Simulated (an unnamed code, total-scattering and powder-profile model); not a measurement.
## Cell from a noisy scan: Li4In

Simulated profile: kinematic lines, pseudo-Voigt shape with a Gaussian part from the instrument and a Lorentzian part 0.9λ/(D cos θ) + 4ε tan θ from the sample; no absorption or asymmetry.

Set-up: Cu Kα1+Kα2 X-rays, λ = 1.5406 Å (Kα1); 5° to 75° in steps of 0.01°; instrument width H² = U tan²θ + V tan θ + W with U = 0.0192, V = -0.0031, W = 0.0051 deg²; strongest peak 30000 counts, Poisson noise, background 1 % of it at low angle. The phase is pure Li4In. A made-up structure: cell and coordinates come from a PBEsol relaxation of a made-up starting structure. Peaks picked from the smoothed scan:

```csv
2θ (°),height,FWHM (°)
7.252,100.0,0.168
14.533,22.1,0.174
21.874,7.9,0.191
29.293,3.3,0.211
33.027,8.0,0.485
33.299,7.7,0.130
34.404,6.6,0.205
35.203,9.2,0.223
36.886,2.8,0.166
37.263,4.9,0.235
38.514,4.7,0.223
41.355,5.3,0.246
42.960,3.2,0.254
44.578,1.0,0.241
46.434,2.4,0.257
48.288,2.0,0.263
52.254,1.6,0.382
54.368,1.2,0.290
58.779,2.3,0.316
59.302,1.9,0.237
60.961,2.5,0.382
63.494,1.3,0.336
67.027,1.0,0.343
69.240,0.9,0.409
70.385,0.8,0.254
71.427,1.3,0.454
```

Picked widths are read at half the prominence, so those of peaks with close neighbours or at the end of the range are artefacts. Each line has a Kα2 partner, which isn't picked apart here.

**Task.** Index the well-separated peaks and refine the cell.

On hexagonal axes (1/d² = 4(h² + hk + k²)/(3a²) + l²/c²) the peaks free of neighbours at other d are 7.252° = 003, 14.533° = 006, 21.874° = 009, 29.293° = 0 0 12, 34.404° = 104, 35.203° = 015, 38.514° = 018, 41.355° = 1 0 10, 42.960° = 0 1 11, 46.434° = 1 0 13, 48.288° = 0 1 14, 63.494° = 119. Least squares on the picked positions gives a = 3.1386 Å, c = 36.5514 Å, r.m.s. 0.0063° in 2θ. The other picked peaks are weak, overlap or lie at the end of the range, and are left out of the fit. Where Kα1 and Kα2 aren't resolved the maximum lies above the Kα1 position, which biases the cell low.

The simulation used a = 3.1395 Å, c = 36.5662 Å in R-3m, with crystallites of 60 nm; 40 lines above 0.2 % of the strongest lie in the range and 26 maxima were picked. The fitted edges miss the true ones by up to 0.0148 Å.

All indices obey -h+k+l=3n, so the lattice is rhombohedrally centred (R). The space group sets no further condition on zones or rows. Absences alone leave R3, R-3, R32, R3m and R-3m; intensities must choose among them.

Measured cost: 12 s on 4 threads of Arm Neoverse V2, shared host (unnamed code, cell relaxation, PBEsol, Li4In, 5 atoms, k-mesh 10×10×10, cutoff 420 eV).

[Logs are printed without paths, hosts, clocks, repeated set-up lines and the standing remarks that a program may print on its own settings, such as how far it seeks lower states.]

[A formula made up here can match a known compound.]
